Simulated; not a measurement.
**Cu(100) / 5.0 Å vacuum / Cu(100): how fine must the k-mesh be?**

How does the current of Cu(100) / 5.0 Å vacuum / Cu(100) move with the k-mesh?

Calculated with an electronic-structure code; plane-wave DFT, PBE, PAW files; density and current solved under bias between two reservoirs (Landauer), atoms on ideal sites.

Most raw output is cut from this account.

## 1. The starting structure

The cell holds 28 atoms: 28 Cu. Its edges and angles: a = 2.556 Å, b = 2.556 Å, c = 65.994 Å, α = 90.0°, β = 90.0°, γ = 90.0°. It derives from Cu. Regions: left lead, 14 atoms (14 Cu); right lead, 14 atoms (14 Cu). Vacuum lies along c.

## 2. Transmission mesh of span 12 Å

This rung takes 4×4 points for the density and 6×6 for the transmission; the ladder names a rung by the width, 12 Å, that the transmission's count times the spacing of lattice rows has to reach. The coarsest rung comes first, to see how wrong a quick look can be.

File input.yaml:

```yaml
crystal:
  lattice:
    - [2.5561627297, 0.0, 0.0]
    - [0.0, 2.5561627297, 0.0]
    - [0.0, 0.0, 65.99448]
  atoms:
    - { symbol: Cu, position: [0.0, 0.0, 0.1060694773] }
    - { symbol: Cu, position: [0.5, 0.5, 0.1334578286] }
    - { symbol: Cu, position: [0.0, 0.0, 0.1608461799] }
    - { symbol: Cu, position: [0.5, 0.5, 0.1882345311] }
    - { symbol: Cu, position: [0.0, 0.0, 0.2156228824] }
    - { symbol: Cu, position: [0.5, 0.5, 0.2430112337] }
    - { symbol: Cu, position: [0.0, 0.0, 0.2703995849] }
    - { symbol: Cu, position: [0.5, 0.5, 0.2977879362] }
[... 16 atom lines left out ...]
    - { symbol: Cu, position: [0.5, 0.5, 0.8117654689] }
    - { symbol: Cu, position: [0.0, 0.0, 0.8391538201] }
    - { symbol: Cu, position: [0.5, 0.5, 0.8665421714] }
    - { symbol: Cu, position: [0.0, 0.0, 0.8939305227] }
kpoints:
  mp_grid: { grid: [4, 4, 1] }
hamiltonian:
  xc: pbe
scf:
  occupations: { method: fermi_dirac, width: 0.1 }
  max_iter: 80
output:
  current_voltage:
    leads: [[6, 8], [20, 22]]
    bias: [0.5]
    kmesh: [6, 6]
    de: 0.036
    electrode_ends: [13, 14]
  write_potential: true
  write_density: true
  volumetric_format: npy
```

The run is started by

```bash
> dft run input.yaml --threads 4 --pin off --max-ram 15360MiB --backend cpu --events-out ev --progress --plain --runs-dir out
```

The job ended after 5.5 min (4 threads of Arm Neoverse V1, shared host; peak memory 3.7 GiB).

The run finished; it serves as a test, and its numbers are not taken as the result.

## 3. Transmission mesh of span 25 Å

This rung takes 8×8 points for the density and 10×10 for the transmission; the ladder names a rung by the width, 25 Å, that the transmission's count times the spacing of lattice rows has to reach.

input.yaml, as its differences from that of step 2:

```diff
@@ -35,3 +35,3 @@
 kpoints:
-  mp_grid: { grid: [4, 4, 1] }
+  mp_grid: { grid: [8, 8, 1] }
 hamiltonian:
@@ -45,3 +45,3 @@
     bias: [0.5]
-    kmesh: [6, 6]
+    kmesh: [10, 10]
     de: 0.036
```

It took 10 min on 4 threads; peak memory 4.6 GiB.

The run finished; it serves as a test, and its numbers are not taken as the result.

## 4. Transmission mesh of span 50 Å

This rung takes 8×8 points for the density and 20×20 for the transmission; the ladder names a rung by the width, 50 Å, that the transmission's count times the spacing of lattice rows has to reach.

input.yaml, as its differences from that of step 3:

```diff
@@ -45,3 +45,3 @@
     bias: [0.5]
-    kmesh: [10, 10]
+    kmesh: [20, 20]
     de: 0.036
```

Run time: 11 min. Hardware: 4 threads; peak memory 4.6 GiB.

This step gave:

- free energy: -185502.3623 eV
- energy at zero smearing: -185502.1768 eV
- Fermi energy: 11.83 eV
- conductance at 0 V: 5.35e13 S/m²
- conductance at 0 V per cell: 0.04514 G₀
- current at 0.5 V: 1.77e-6 A
- voltage drop at 0.5 V: 0.4884 V
- cell area: 6.534 Å²
- I/V at the lowest positive bias, per cell: 0.04568 G₀

Cell area 6.534 Å². The current through one cell, I by bias:

```tsv
bias (V)	current through one cell, I (μA)
0.000	0
0.500	1.77
```

Curves for up to five of the biases; the window between the two Fermi levels is ±V/2. Transmission per spin, zone mean against energy, zero at the mean Fermi level; read off at these points:

```tsv
energy (eV)	0 V	0.5 V
-0.540	-	0.0292
-0.504	-	0.0300
-0.432	-	0.0317
-0.396	-	0.0326
-0.324	-	0.0345
-0.288	0.0354	0.0355
-0.216	0.0376	0.0377
-0.180	0.0387	0.0388
-0.144	0.0399	0.0400
-0.072	0.0424	0.0426
-0.036	0.0437	0.0439
0.000	0.0451	0.0453
0.036	0.0465	0.0467
0.072	0.0478	0.0482
0.144	0.0511	0.0513
0.180	0.0527	0.0529
0.216	0.0544	0.0544
0.288	0.0579	0.0578
0.324	-	0.0596
0.396	-	0.0635
0.432	-	0.0654
0.504	-	0.0695
0.540	-	0.0717
```

Table of open channels of the leads at 0 V, zone mean by energy, zero at the Fermi level:

```tsv
energy (eV)	channels left	channels right
-0.288	0.863	0.863
-0.252	0.853	0.853
-0.216	0.892	0.892
-0.180	0.892	0.892
-0.144	0.892	0.892
-0.108	0.892	0.892
-0.072	0.892	0.892
-0.036	0.892	0.892
0.000	0.892	0.892
0.036	0.912	0.912
0.072	0.892	0.892
0.108	0.912	0.912
0.144	0.912	0.912
0.180	0.932	0.932
0.216	0.953	0.953
0.252	0.953	0.953
0.288	0.953	0.953
```

Hartree potential energy less that at 0 V, planar mean, 0.5 V against z:

```tsv
z (Å)	Hartree potential energy less that at 0 V, planar mean, 0.5 V (eV)
0.0	8.0e-4
2.5	0.114
5.0	0.223
7.5	0.249
10.0	0.248
12.5	0.248
15.0	0.245
17.5	0.245
20.0	0.244
22.5	0.243
25.0	0.245
27.5	0.243
30.0	0.240
32.5	0.0982
35.0	-0.246
37.5	-0.246
40.0	-0.244
42.5	-0.245
45.0	-0.244
47.5	-0.243
50.0	-0.247
52.5	-0.247
55.0	-0.249
57.5	-0.250
60.0	-0.249
62.5	-0.158
65.0	-0.0443
```

The biased cycles converged, and the potential of a lead differs from one period to the next by at most 38 meV, within some hundredths of an eV as wanted.

## 5. Transmission mesh of span 90 Å

This rung takes 11×11 points for the density and 36×36 for the transmission; the ladder names a rung by the width, 90 Å, that the transmission's count times the spacing of lattice rows has to reach.

input.yaml, as its differences from that of step 4:

```diff
@@ -35,3 +35,3 @@
 kpoints:
-  mp_grid: { grid: [8, 8, 1] }
+  mp_grid: { grid: [11, 11, 1] }
 hamiltonian:
@@ -45,3 +45,3 @@
     bias: [0.5]
-    kmesh: [20, 20]
+    kmesh: [36, 36]
     de: 0.036
```

Wall time 18 min (4 threads); peak memory 5.1 GiB; 63 min of CPU time.

This step gave:

```
free energy                               : -185502.6251 eV
energy at zero smearing                   : -185502.4861 eV
Fermi energy                              : 11.86 eV
conductance at 0 V                        : 5.22e13 S/m²
conductance at 0 V per cell               : 0.04403 G₀
current at 0.5 V                          : 1.72e-6 A
voltage drop at 0.5 V                     : 0.4841 V
I/V at the lowest positive bias, per cell : 0.04441 G₀
```

Cell area 6.534 Å². Table of current through one cell, I by bias:

```tsv
bias (V)	current through one cell, I (μA)
0.000	0
0.500	1.72
```

Curves for up to five of the biases; the window between the two Fermi levels is ±V/2. The transmission per spin, zone mean by energy, zero at the mean Fermi level; read off at these points:

```tsv
energy (eV)	0 V	0.5 V
-0.540	-	0.0286
-0.504	-	0.0294
-0.468	-	0.0302
-0.432	-	0.0310
-0.396	-	0.0318
-0.360	-	0.0328
-0.324	-	0.0338
-0.288	0.0347	0.0348
-0.252	0.0357	0.0358
-0.216	0.0368	0.0368
-0.180	0.0379	0.0380
-0.144	0.0390	0.0390
-0.108	0.0402	0.0402
-0.072	0.0414	0.0414
-0.036	0.0427	0.0426
0.000	0.0440	0.0439
0.036	0.0454	0.0453
0.072	0.0467	0.0467
0.108	0.0481	0.0482
0.144	0.0496	0.0497
0.180	0.0511	0.0513
0.216	0.0527	0.0529
0.252	0.0545	0.0546
0.288	0.0561	0.0563
0.324	-	0.0580
0.360	-	0.0598
0.396	-	0.0617
0.432	-	0.0637
0.468	-	0.0657
0.504	-	0.0678
0.540	-	0.0699
```

Table of open channels of the leads at 0 V, zone mean by energy, zero at the Fermi level:

```tsv
energy (eV)	channels left	channels right
-0.288	0.880	0.880
-0.252	0.883	0.883
-0.216	0.893	0.893
-0.180	0.902	0.902
-0.144	0.902	0.902
-0.108	0.914	0.914
-0.072	0.921	0.921
-0.036	0.927	0.927
0.000	0.921	0.921
0.036	0.927	0.927
0.072	0.921	0.921
0.108	0.917	0.917
0.144	0.924	0.924
0.180	0.917	0.917
0.216	0.936	0.936
0.252	0.936	0.936
0.288	0.939	0.939
```

Table of Hartree potential energy less that at 0 V, planar mean, 0.5 V by z:

```tsv
z (Å)	Hartree potential energy less that at 0 V, planar mean, 0.5 V (eV)
0	-1.0e-4
2	0.0912
4	0.182
6	0.249
8	0.249
10	0.249
12	0.248
14	0.246
16	0.246
18	0.244
20	0.243
22	0.242
24	0.241
26	0.241
28	0.239
30	0.237
32	0.179
34	-0.176
36	-0.238
38	-0.240
40	-0.242
42	-0.242
44	-0.242
46	-0.242
48	-0.244
50	-0.246
52	-0.247
54	-0.249
56	-0.249
58	-0.249
60	-0.249
62	-0.181
64	-0.0910
```

The conductance at 0 V is 5.2e13 S/m², 2.5 % under the 5.4e13 S/m² of the last finished run.

## 6. The ladder

This step: plane-wave DFT, PBE, PAW files; density and current solved under bias between two reservoirs (Landauer), atoms on ideal sites; current against the mesh across the current.

The current at 0.5 V by span of the transmission's mesh:

```tsv
span of the transmission's mesh (Å)	current at 0.5 V (μA)
12.0	1.75
25.0	1.76
50.0	1.77
90.0	1.72
```

Table of conductance at 0 V by span of the transmission's mesh:

```tsv
span of the transmission's mesh (Å)	conductance at 0 V (S/m²)
12.0	5.3e13
25.0	5.3e13
50.0	5.4e13
90.0	5.2e13
```

## 7. Summary of results

| Quantity | Value |
| --- | --- |
| current at 0.5 V, least span asked of the mesh across the current 50 Å | 1.770 µA |
| current at 0.5 V, least span asked of the mesh across the current 90 Å | 1.720 µA |

What this shows: Over the ladder the current at 0.5 V spans 2.9 %. Against the dearest finished run (18 min), the cheapest (5.5 min) is 1.6 % off in the current and the next-dearest (11 min) 2.9 %. The dearest run is a reference, not a converged limit. Both meshes change along the ladder, but the two middle rungs share the density's mesh: between them the current moves by 0.38 %, the effect of the transmission's mesh alone. On every other k-point the current of the dearest run differs by up to 0.13 % (at 0.5 V), a sign, though no proof, that the mesh serves. The drop across the junction at 0.5 V runs from 0.482 to 0.488 V, and the leads' misfit from 38 to 49 meV.

[Logs are printed without paths, hosts, clocks, repeated set-up lines and the standing remarks that a program may print on its own settings, such as how far it seeks lower states.]

[Hosts, paths, dates, database ids (printed as entryN), source tags and the programs' standing remarks are cut or masked in the printed files.]
